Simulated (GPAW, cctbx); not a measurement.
## What do these deviations say about the bonding?

Zr6V2Ni, P-62m (no. 189), a = 7.6949 Å, b = 7.6949 Å, c = 3.4609 Å, α = 90.00°, β = 90.00°, γ = 120.00°.

```csv
atom,mult.,x,y,z
Zr1,3,0,0.4048,1/2
Zr2,3,0,0.7437,0
Ni1,1,0,0,1/2
V1,2,1/3,2/3,0
```

The cell comes from substitution in a known structure type and wasn't matched to any measured phase.

Absolute values of the static structure factors of the conventional cell from DFT (PBE, GPAW) against free spherical atoms, in electrons:

| hkl | d (Å) | free atoms | crystal |
| --- | --- | --- | --- |
| 100 | 6.664 | 15.38 | 15.37 |
| 110 | 3.848 | 18.77 | 18.39 |
| 001 | 3.461 | 13.51 | 13.76 |
| 200 | 3.332 | 30.19 | 30.39 |
| 101 | 3.071 | 10.45 | 10.04 |
| 111 | 2.573 | 132.01 | 131.62 |
| 210 | 2.519 | 106.91 | 106.61 |
| 201 | 2.400 | 122.80 | 122.50 |
| 300 | 2.221 | 134.50 | 133.87 |
| 211 | 2.037 | 58.35 | 58.20 |

**Question.** Which way does charge move, and which reflections show it best?

Project each element's phase sum on the total phase. |F| rises if density moves to atoms that scatter in phase and falls if it moves to atoms that scatter against it; the rule is for low angles, since changes of shape take over beyond. Where all elements are in phase the terms compete, and the compactness of the donor's and the acceptor's density matters too.

| hkl | Zr in phase | Ni in phase | V in phase | change (e) | (%) |
| --- | --- | --- | --- | --- | --- |
| 100 | +0.3 | +1.0 | -1.0 | -0.01 | 0.0 |
| 110 | +2.4 | -1.0 | -2.0 | -0.38 | -2.0 |
| 001 | 0.0 | -1.0 | +2.0 | +0.25 | +1.9 |
| 200 | +0.7 | +1.0 | -1.0 | +0.20 | +0.7 |
| 101 | +1.6 | -1.0 | -1.0 | -0.41 | -3.9 |
| 111 | +4.1 | -0.1 | +0.3 | -0.40 | -0.3 |
| 210 | +3.5 | -0.3 | +0.3 | -0.31 | -0.3 |
| 201 | +2.7 | +1.0 | +1.0 | -0.29 | -0.2 |

Low-angle reflections that set elements apart and change by more than 0.05 e: 110, 001, 200, 101, 111 and 210 (100 hardly moves and tells little). The signs fit a gain of density on Ni and V and a loss on Zr. The best witness is 101, -3.9 %, where Ni enters with -1.0. The real-space density agrees: Voronoi charges Zr +0.13, Ni -0.37, V -0.21 e. The shortest bond, Zr–Ni, has Δρ = +0.03 e/Å³ at its midpoint. Limits: a ferromagnetic start is the only order tried, and the real ground state may be antiferromagnetic or insulating.

What the underlying runs cost (Zr6V2Ni), on shared hosts:

| program | run | level | atoms | k-mesh | cutoff | hardware | wall time |
| --- | --- | --- | --- | --- | --- | --- | --- |
| GPAW | relaxation | PBE, spin-polarised | 9 | 6×3×3 | 570 eV | 4 MPI ranks of Arm Neoverse V1 | 29 min |
| GPAW | SCF and density | PBE, spin-polarised | 9 | 7×4×4 | 450 eV | 4 MPI ranks of Arm Neoverse V1 | 7.5 min |
| cctbx | structure factors | – | – | – | – | 1 thread of Arm Neoverse V1 | 0.46 s |

Each time is that of one step. Some steps read the files of earlier runs, which need not all be listed here.

[Outputs are excerpts: Python notices, other lines and further rows are left out; steps that failed or that the build refused (PBEsol, TPSS) are not shown.]

[Logs are printed without paths, hosts, clocks, repeated set-up lines and the standing remarks that a program may print on its own settings, such as how far it seeks lower states.]
